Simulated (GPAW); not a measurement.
# As K-edge XANES of zinc-blende (GaAs)₁₋ₓ(AlAs)ₓ at x = 0.125

What does the As K edge look like in zinc-blende (GaAs)₁₋ₓ(AlAs)ₓ at x = 0.125?

Calculated with GPAW 26.7.0; X-ray absorption from dipole matrix elements to empty bands, plane-wave PAW PBE.

Report form: the programs' logs are mostly left out.

### Step 1. Starting point

The cell holds 16 atoms: 7 Ga, 8 As and 1 Al. Cell: a = 7.996 Å, b = 7.996 Å, c = 7.996 Å, α = 60.0°, β = 60.0°, γ = 60.0°. 16-atom zinc-blende cell, 1 of 8 Ga sites taken by Al at random, lattice constants typed for the ends and interpolated (Vegard).

### Step 2. Relaxation

Bond lengths around the absorber set the edge shape, so the atoms are relaxed before any spectrum.

File relax.py:

```python
import numpy as np
from ase import Atoms
from ase.parallel import parprint, paropen
from gpaw import GPAW, PW, FermiDirac, Mixer, MixerDif, setup_paths
from ase.optimize import BFGS

atoms = Atoms('GaAsGaAsGaAsGaAsGaAsGaAsAlAsGaAs',
    cell=[[0, 5.654, 5.654],
     [5.654, 0, 5.654],
     [5.654, 5.654, 0]],
    scaled_positions=[[0.000364, 0.001012, 0.998268],
     [0.124078, 0.125942, 0.125118],
     [0.998807, 0.001275, 0.503389],
     [0.126097, 0.123525, 0.624572],
     [0.995375, 0.501567, 0.004311],
     [0.123052, 0.627952, 0.124161],
     [0.998288, 0.501541, 0.500228],
     [0.121412, 0.618702, 0.622024],
     [0.499568, 0.003255, 0.000565],
     [0.626453, 0.126755, 0.124938],
     [0.500465, 0.002411, 0.500542],
     [0.627776, 0.125815, 0.627041],
     [0.501757, 0.501048, 0.999412],
     [0.62263, 0.625218, 0.129283],
     [0.498053, 0.500605, 0.501827],
     [0.624217, 0.625584, 0.624589]],
    pbc=True)
atoms.calc = GPAW(legacy_gpaw=True, mode=PW(400, force_complex_dtype=True), xc='PBE', setups={},
    kpts={'size': (3, 3, 3), 'gamma': True}, occupations=FermiDirac(0.08),
    charge=0, mixer=Mixer(0.1, 5, 50), maxiter=150,
    convergence={'density': 0.0001, 'eigenstates': 1e-6}, txt='relax.txt')
steps = []
opt = BFGS(atoms, logfile='-')
opt.attach(lambda: steps.append([atoms.get_potential_energy(), float(np.linalg.norm(atoms.get_forces(), axis=1).max())]))
done = opt.run(fmax=0.05, steps=30)
out = dict(done=bool(done), steps=steps, frac=atoms.get_scaled_positions().tolist())
import json
with paropen('out.json', 'w') as f:
    json.dump(out, f)
```

On the command line:

```console
$ OMP_NUM_THREADS=1 mpirun -n 4 gpaw python relax.py
```

The job ended after 2.1 min (4 MPI ranks of Arm Neoverse V1, shared host; peak memory 0.32 GiB; 8.3 min of CPU time).

In 5 steps the energy fell by 78 meV (energies extrapolated to zero smearing) and the largest force to 0.035 eV/Å. Atom 8 (As; the text counts from 1, the script from 0) is among those that moved most, by 0.06 Å.

### Step 3. The field without a hole

The ground state comes first: it tells whether the system has a gap, which decides how the excited electron is treated.

File scf.py:

```python
import numpy as np
from ase import Atoms
from ase.parallel import parprint, paropen
from gpaw import GPAW, PW, FermiDirac, Mixer, MixerDif, setup_paths
from gpaw.test import gen
setup_paths.insert(0, '.')
gen('As', name='nch1s', xcname='PBE', corehole=(1, 0, 0), write_xml=True)
from gpaw.mpi import world
world.barrier()

atoms = Atoms('GaAsGaAsGaAsGaAsGaAsGaAsAlAsGaAs',
    cell=[[0, 5.654, 5.654],
     [5.654, 0, 5.654],
     [5.654, 5.654, 0]],
    scaled_positions=[[0.0002771, 0.0011362, 0.9995288],
     [0.123968, 0.1259637, 0.1261633],
     [0.0012546, 0.9978324, 0.5011189],
     [0.1262432, 0.1247346, 0.624294],
     [0.9973442, 0.5013161, 0.0013959],
     [0.1267006, 0.6255984, 0.1230652],
     [0.9977422, 0.4998143, 0.4982937],
     [0.1220815, 0.6232799, 0.6263336],
     [0.4990655, 0.0017495, 0.0020972],
     [0.6248799, 0.1285277, 0.1249373],
     [0.5015873, 0.0015381, 0.5002966],
     [0.6258728, 0.1256143, 0.6267846],
     [0.4998948, 0.5017049, 0.0001626],
     [0.6218775, 0.6263961, 0.1266115],
     [0.4971151, 0.5008747, 0.5022095],
     [0.6224832, 0.6261204, 0.6269746]],
    pbc=True)
atoms.calc = calc = GPAW(legacy_gpaw=True, mode=PW(400, force_complex_dtype=True), xc='PBE', setups={1: 'nch1s'},
    kpts={'size': (3, 3, 3), 'gamma': True}, occupations=FermiDirac(0.05),
    charge=0, mixer=Mixer(0.1, 5, 50), maxiter=150,
    convergence={'density': 0.0001, 'eigenstates': 1e-6}, txt='scf.txt')
energy = atoms.get_potential_energy() + calc.get_reference_energy()
ef = calc.get_fermi_level()
out = dict(energy=energy, fermi=ef, forces=atoms.get_forces().tolist())
parprint(f'all-electron energy {energy:.4f} eV, Fermi level {ef:.4f} eV')
ev = np.array([[calc.get_eigenvalues(k, s) for k in range(len(calc.get_ibz_k_points()))] for s in range(calc.get_number_of_spins())])
out['homo'], out['lumo'], out['counts'] = ev[ev < ef].max(), ev[ev > ef].min(), sorted(set((ev < ef).sum((0, 2)).tolist()))
out['filled'] = (ev[:, 0] < ef).sum(1).tolist()
import json
with paropen('out.json', 'w') as f:
    json.dump(out, f)
```

On the command line:

```console
$ OMP_NUM_THREADS=1 mpirun -n 4 gpaw python scf.py
```

Run time: 43 s. Hardware: 4 MPI ranks; peak memory 0.32 GiB; 2.8 min of CPU time.

The mesh shows a gap of 0.71 eV. The excited electron is kept all the same, so that all members of the series, with or without a gap, are treated alike.

### Step 4. Reference energy of the cell

The photon energy needs a difference of total energies, so the cell and mesh of the coming hole run are first run without a hole.

Changes to scf.py since step 3:

```diff
@@ -32,3 +32,3 @@
 atoms.calc = calc = GPAW(legacy_gpaw=True, mode=PW(400, force_complex_dtype=True), xc='PBE', setups={1: 'nch1s'},
-    kpts={'size': (3, 3, 3), 'gamma': True}, occupations=FermiDirac(0.05),
+    kpts={'size': (3, 3, 3), 'gamma': True}, occupations=FermiDirac(0.02),
     charge=0, mixer=Mixer(0.1, 5, 50), maxiter=150,
```

The job ended after 42 s (4 MPI ranks; peak memory 0.32 GiB).

Reference energy: -868886.692 eV with the cores included.

### Step 5. Spectrum with XCH, As atom 2

The holes are 8.0 Å apart. In GPAW the data set carries the hole's charge, so charge=0 means a charged cell and charge=-1 a neutral one. The excited electron is kept in the cell, where it fills the lowest empty states and screens the hole. After the field has converged, empty bands are computed with the density fixed and the dipole matrix elements are summed.

The absorber has 4 Ga at 2.45 Å (tetrahedral).

File xas.py:

```python
import numpy as np
from ase import Atoms
from ase.parallel import parprint, paropen
from gpaw import GPAW, PW, FermiDirac, Mixer, MixerDif, setup_paths
from gpaw.test import gen
setup_paths.insert(0, '.')
gen('As', name='fch1s', xcname='PBE', corehole=(1, 0, 1), write_xml=True)
from gpaw.mpi import world
world.barrier()

atoms = Atoms('GaAsGaAsGaAsGaAsGaAsGaAsAlAsGaAs',
    cell=[[0, 5.654, 5.654],
     [5.654, 0, 5.654],
     [5.654, 5.654, 0]],
    scaled_positions=[[0.0002771, 0.0011362, 0.9995288],
     [0.123968, 0.1259637, 0.1261633],
     [0.0012546, 0.9978324, 0.5011189],
     [0.1262432, 0.1247346, 0.624294],
     [0.9973442, 0.5013161, 0.0013959],
     [0.1267006, 0.6255984, 0.1230652],
     [0.9977422, 0.4998143, 0.4982937],
     [0.1220815, 0.6232799, 0.6263336],
     [0.4990655, 0.0017495, 0.0020972],
     [0.6248799, 0.1285277, 0.1249373],
     [0.5015873, 0.0015381, 0.5002966],
     [0.6258728, 0.1256143, 0.6267846],
     [0.4998948, 0.5017049, 0.0001626],
     [0.6218775, 0.6263961, 0.1266115],
     [0.4971151, 0.5008747, 0.5022095],
     [0.6224832, 0.6261204, 0.6269746]],
    pbc=True)
atoms.calc = calc = GPAW(legacy_gpaw=True, mode=PW(400, force_complex_dtype=True), xc='PBE', setups={1: 'fch1s'},
    kpts={'size': (3, 3, 3), 'gamma': True}, occupations=FermiDirac(0.04),
    charge=-1, mixer=Mixer(0.1, 5, 50), maxiter=150,
    convergence={'density': 0.0001, 'eigenstates': 1e-6}, txt='scf.txt')
energy = atoms.get_potential_energy() + calc.get_reference_energy()
ef = calc.get_fermi_level()
out = dict(energy=energy, fermi=ef, forces=atoms.get_forces().tolist())
parprint(f'all-electron energy {energy:.4f} eV, Fermi level {ef:.4f} eV')
ev = np.array([[calc.get_eigenvalues(k, s) for k in range(len(calc.get_ibz_k_points()))] for s in range(calc.get_number_of_spins())])
out['homo'], out['lumo'], out['counts'] = ev[ev < ef].max(), ev[ev > ef].min(), sorted(set((ev < ef).sum((0, 2)).tolist()))
out['filled'] = (ev[:, 0] < ef).sum(1).tolist()

from ase.units import Ha
from gpaw.xas import dipole_matrix_elements
nb = int(calc.get_number_of_electrons() / 2) + 185
top, nb = nb, nb + 8 + nb // 12
nscf = calc.fixed_density(kpts={'size': (4, 4, 4), 'gamma': True}, nbands=nb,
    convergence={'bands': top, 'eigenstates': 5e-3}, maxiter=60, txt='nscf.txt')
cell = atoms.cell.array
ops = [cell.T @ U.T @ np.linalg.inv(cell.T) for U in nscf.wfs.kd.symmetry.op_scc]
filled = [32]  # bands filled in the ground state, by spin
E = np.arange(-6, 30, 0.1)
fwhm = np.interp(E, [4, 25], [2.14, 3.5])
Y, X, zero, highest = 0, 0, 1e9, 1e9
for spin in range(nscf.get_number_of_spins()):
    wfs = nscf.wfs
    mine = wfs.bd.get_slice()  # this rank's bands
    A = dipole_matrix_elements(wfs.setups[1])
    eps = np.zeros((wfs.kd.nibzkpts, nb))
    d = np.zeros((3, A.shape[1], wfs.kd.nibzkpts, nb), complex)
    for kpt in wfs.kpt_u:
        if kpt.s == spin and 1 in kpt.P_ani:
            eps[kpt.k, mine] = kpt.eps_n * Ha
            d[:, :, kpt.k, mine] = (kpt.weight * wfs.nspins / 2) ** 0.5 * np.inner(A, kpt.P_ani[1])
    world.sum(eps)
    world.sum(d)
    T = np.einsum('amkn,bmkn->abkn', d, d.conj()).real
    T = sum(np.einsum('ai,ijkn,bj->abkn', R, T, R) for R in ops) / len(ops)
    empty = np.ones_like(eps, bool) & (np.arange(nb) >= filled[spin])
    zero, highest = min(zero, eps[empty].min()), min(highest, eps[:, top - 1].min())
    lines = [(eps, T, empty)] if spin == 0 else lines + [(eps, T, empty)]
for eps, T, empty in lines:
    f = np.einsum('aakn->akn', T).reshape(3, -1)
    x = eps.ravel() - zero
    w = np.interp(x, E, fwhm) / 2.35482
    g = np.exp(-0.5 * ((E[:, None] - x) / w) ** 2) / (w * (2 * np.pi) ** 0.5)
    Y = Y + (f * empty.ravel()) @ g.T
    X = X + (f * ~empty.ravel()) @ g.T
out.update(E=E.round(2).tolist(), xas=Y.tolist(), xes=X.tolist(), zero=zero, valid=highest - zero, nk=len(eps), nb=nb)
for i in range(0, len(E), 10):
    parprint(f'{E[i]:7.2f}', *(f'{v:10.3e}' for v in Y[:, i]))
import json
with paropen('out.json', 'w') as f:
    json.dump(out, f)
```

On the command line:

```console
$ OMP_NUM_THREADS=1 mpirun -n 4 gpaw python xas.py
```

Elapsed: 5.9 min, on 4 MPI ranks; peak memory 0.72 GiB.

The As K spectrum, As atom 2, excited-electron core hole (neutral cell) (energy from the bottom of the conduction band, which holds the excited electron; intensity scaled to a mean of 1 over the first 20 eV):

| E (eV) | intensity |
| --- | --- |
| -2.0 | 0.00 |
| -1.0 | 0.02 |
| 0.0 | 0.20 |
| 1.0 | 0.74 |
| 2.0 | 1.18 |
| 3.0 | 1.22 |
| 4.0 | 1.43 |
| 5.0 | 1.46 |
| 6.0 | 1.24 |
| 7.0 | 1.27 |
| 8.0 | 1.27 |
| 9.0 | 1.16 |
| 10.0 | 0.99 |
| 11.0 | 0.84 |
| 12.0 | 0.81 |
| 13.0 | 0.84 |
| 14.0 | 0.83 |
| 15.0 | 0.76 |
| 16.0 | 0.73 |
| 17.0 | 0.79 |
| 18.0 | 0.89 |
| 19.0 | 0.90 |
| 20.0 | 0.88 |
| 21.0 | 0.89 |
| 22.0 | 0.90 |
| 23.0 | 0.88 |
| 24.0 | 0.93 |
| 25.0 | 1.04 |
| 26.0 | 1.07 |
| 27.0 | 0.93 |

Main maxima below 27 eV (height): 4.6 eV (1.51), 7.6 eV (1.29), 13.4 eV (0.84), 18.6 eV (0.91) and 25.6 eV (1.07). A K edge sees empty p states on the absorber.

The energy difference (zero at 11902 eV) isn't read as a photon energy: for so heavy an absorber the terms left out (the hole's spin, the functional's error) amount to tens of eV or more.

### Step 6. Reference energy of the cell

The absorbing element, whose data set is made anew, changes for the next run, so it gets a reference energy of its own.

Changes to scf.py since step 4:

```diff
@@ -6,3 +6,3 @@
 setup_paths.insert(0, '.')
-gen('As', name='nch1s', xcname='PBE', corehole=(1, 0, 0), write_xml=True)
+gen('Ga', name='nch1s', xcname='PBE', corehole=(1, 0, 0), write_xml=True)
 from gpaw.mpi import world
@@ -31,3 +31,3 @@
     pbc=True)
-atoms.calc = calc = GPAW(legacy_gpaw=True, mode=PW(400, force_complex_dtype=True), xc='PBE', setups={1: 'nch1s'},
+atoms.calc = calc = GPAW(legacy_gpaw=True, mode=PW(400, force_complex_dtype=True), xc='PBE', setups={0: 'nch1s'},
     kpts={'size': (3, 3, 3), 'gamma': True}, occupations=FermiDirac(0.02),
```

On the command line:

```console
$ OMP_NUM_THREADS=1 mpirun -n 4 gpaw python scf.py
```

Wall time 43 s (4 MPI ranks); peak memory 0.32 GiB; 2.9 min of CPU time.

Reference energy: -868886.692 eV with the cores included.

### Step 7. Spectrum with XCH, Ga atom 1

The holes are 8.0 Å apart. The excited electron is kept in the cell, where it fills the lowest empty states and screens the hole. After the field has converged, empty bands are computed with the density fixed and the dipole matrix elements are summed.

The absorber has 4 As at 2.45 Å (tetrahedral).

Changes to xas.py since step 5:

```diff
@@ -6,3 +6,3 @@
 setup_paths.insert(0, '.')
-gen('As', name='fch1s', xcname='PBE', corehole=(1, 0, 1), write_xml=True)
+gen('Ga', name='fch1s', xcname='PBE', corehole=(1, 0, 1), write_xml=True)
 from gpaw.mpi import world
@@ -31,3 +31,3 @@
     pbc=True)
-atoms.calc = calc = GPAW(legacy_gpaw=True, mode=PW(400, force_complex_dtype=True), xc='PBE', setups={1: 'fch1s'},
+atoms.calc = calc = GPAW(legacy_gpaw=True, mode=PW(400, force_complex_dtype=True), xc='PBE', setups={0: 'fch1s'},
     kpts={'size': (3, 3, 3), 'gamma': True}, occupations=FermiDirac(0.04),
@@ -53,3 +53,3 @@
 E = np.arange(-6, 30, 0.1)
-fwhm = np.interp(E, [4, 25], [2.14, 3.5])
+fwhm = np.interp(E, [4, 25], [1.82, 3.5])
 Y, X, zero, highest = 0, 0, 1e9, 1e9
@@ -58,3 +58,3 @@
     mine = wfs.bd.get_slice()  # this rank's bands
-    A = dipole_matrix_elements(wfs.setups[1])
+    A = dipole_matrix_elements(wfs.setups[0])
     eps = np.zeros((wfs.kd.nibzkpts, nb))
@@ -62,5 +62,5 @@
     for kpt in wfs.kpt_u:
-        if kpt.s == spin and 1 in kpt.P_ani:
+        if kpt.s == spin and 0 in kpt.P_ani:
             eps[kpt.k, mine] = kpt.eps_n * Ha
-            d[:, :, kpt.k, mine] = (kpt.weight * wfs.nspins / 2) ** 0.5 * np.inner(A, kpt.P_ani[1])
+            d[:, :, kpt.k, mine] = (kpt.weight * wfs.nspins / 2) ** 0.5 * np.inner(A, kpt.P_ani[0])
     world.sum(eps)
```

On the command line:

```console
$ OMP_NUM_THREADS=1 mpirun -n 4 gpaw python xas.py
```

Run time: 6 min. Hardware: 4 MPI ranks; peak memory 0.72 GiB.

The Ga K spectrum, Ga atom 1, excited-electron core hole (neutral cell) (energy from the bottom of the conduction band, which holds the excited electron; intensity scaled to a mean of 1 over the first 20 eV):

| E (eV) | isotropic | ε ∥ x | ε ∥ z |
| --- | --- | --- | --- |
| -2.0 | 0.00 | 0.00 | 0.00 |
| -1.5 | 0.00 | 0.00 | 0.00 |
| -1.0 | 0.01 | 0.01 | 0.01 |
| -0.5 | 0.03 | 0.03 | 0.03 |
| 0.0 | 0.09 | 0.09 | 0.09 |
| 0.5 | 0.22 | 0.22 | 0.23 |
| 1.0 | 0.43 | 0.42 | 0.44 |
| 1.5 | 0.69 | 0.67 | 0.70 |
| 2.0 | 0.95 | 0.93 | 0.98 |
| 2.5 | 1.19 | 1.16 | 1.23 |
| 3.0 | 1.42 | 1.39 | 1.46 |
| 3.5 | 1.66 | 1.64 | 1.67 |
| 4.0 | 1.85 | 1.86 | 1.82 |
| 4.5 | 1.86 | 1.90 | 1.79 |
| 5.0 | 1.67 | 1.72 | 1.60 |
| 5.5 | 1.40 | 1.43 | 1.34 |
| 6.0 | 1.17 | 1.19 | 1.15 |
| 6.5 | 1.05 | 1.06 | 1.05 |
| 7.0 | 1.01 | 1.01 | 1.03 |
| 7.5 | 0.99 | 0.98 | 1.03 |
| 8.0 | 0.96 | 0.94 | 1.01 |
| 8.5 | 0.91 | 0.89 | 0.96 |
| 9.0 | 0.88 | 0.85 | 0.92 |
| 9.5 | 0.89 | 0.87 | 0.92 |
| 10.0 | 0.93 | 0.92 | 0.95 |
| 10.5 | 1.01 | 1.00 | 1.01 |
| 11.0 | 1.10 | 1.11 | 1.08 |
| 11.5 | 1.19 | 1.20 | 1.16 |
| 12.0 | 1.24 | 1.25 | 1.22 |
| 12.5 | 1.23 | 1.24 | 1.21 |
| 13.0 | 1.16 | 1.17 | 1.15 |
| 13.5 | 1.06 | 1.06 | 1.06 |
| 14.0 | 0.95 | 0.96 | 0.94 |
| 14.5 | 0.85 | 0.86 | 0.84 |
| 15.0 | 0.76 | 0.77 | 0.75 |
| 15.5 | 0.70 | 0.71 | 0.69 |
| 16.0 | 0.67 | 0.68 | 0.65 |
| 16.5 | 0.67 | 0.68 | 0.65 |
| 17.0 | 0.70 | 0.71 | 0.68 |
| 17.5 | 0.75 | 0.76 | 0.73 |
| 18.0 | 0.79 | 0.79 | 0.77 |
| 18.5 | 0.81 | 0.81 | 0.80 |
| 19.0 | 0.80 | 0.80 | 0.81 |
| 19.5 | 0.78 | 0.78 | 0.79 |
| 20.0 | 0.76 | 0.75 | 0.77 |
| 20.5 | 0.75 | 0.74 | 0.75 |
| 21.0 | 0.74 | 0.74 | 0.75 |
| 21.5 | 0.74 | 0.74 | 0.74 |
| 22.0 | 0.74 | 0.74 | 0.74 |
| 22.5 | 0.74 | 0.74 | 0.74 |
| 23.0 | 0.73 | 0.73 | 0.73 |
| 23.5 | 0.72 | 0.72 | 0.72 |
| 24.0 | 0.71 | 0.71 | 0.71 |
| 24.5 | 0.71 | 0.71 | 0.71 |
| 25.0 | 0.71 | 0.71 | 0.71 |
| 25.5 | 0.72 | 0.72 | 0.72 |
| 26.0 | 0.74 | 0.73 | 0.74 |
| 26.5 | 0.75 | 0.75 | 0.76 |
| 27.0 | 0.77 | 0.77 | 0.77 |
| 27.5 | 0.78 | 0.78 | 0.79 |

Main maxima below 27 eV (height): 4.2 eV (1.89), 12.2 eV (1.24) and 18.6 eV (0.81). 

The energy difference (zero at 10401 eV) isn't read as a photon energy: for so heavy an absorber the terms left out (the hole's spin, the functional's error) amount to tens of eV or more.

### Step 8. What came out

| Quantity | Value |
| --- | --- |
| absorber and edge | As K, atom 2 of the ground-state input (counted from 1) |
| surroundings | 4 Ga at 2.45 Å (tetrahedral) |
| highest intensity below 24 eV | 4.6 eV above the zero, height 1.51 |

What this shows: The As K edge of atom 2, with 4 Ga at 2.45 Å (tetrahedral), has its highest intensity of the first 24 eV at 4.6 eV above the zero, 1.5 times the mean level of the first 20 eV (Gaussian full width 2.14 eV up to 4 eV, rising linearly to 3.5 eV at 25 eV). The script folds with a Gaussian, whereas the core hole's own line is a Lorentzian, so the onset is too steep and the first peak too high.

[Logs are printed without paths, hosts, clocks, repeated set-up lines and the standing remarks that a program may print on its own settings, such as how far it seeks lower states.]

[Hosts, paths, dates, database ids (printed as entryN), source tags and the programs' standing remarks are cut or masked in the printed files.]

[Lists of maxima count a maximum above −3 eV only where it reaches 4 % of the highest in the window and stands out from its surroundings by 2 % of it (1.5 % where it reaches 55 %); shoulders and weaker maxima are passed over, and of the rest the first, up to two pre-edge ones and the few strongest are named.]
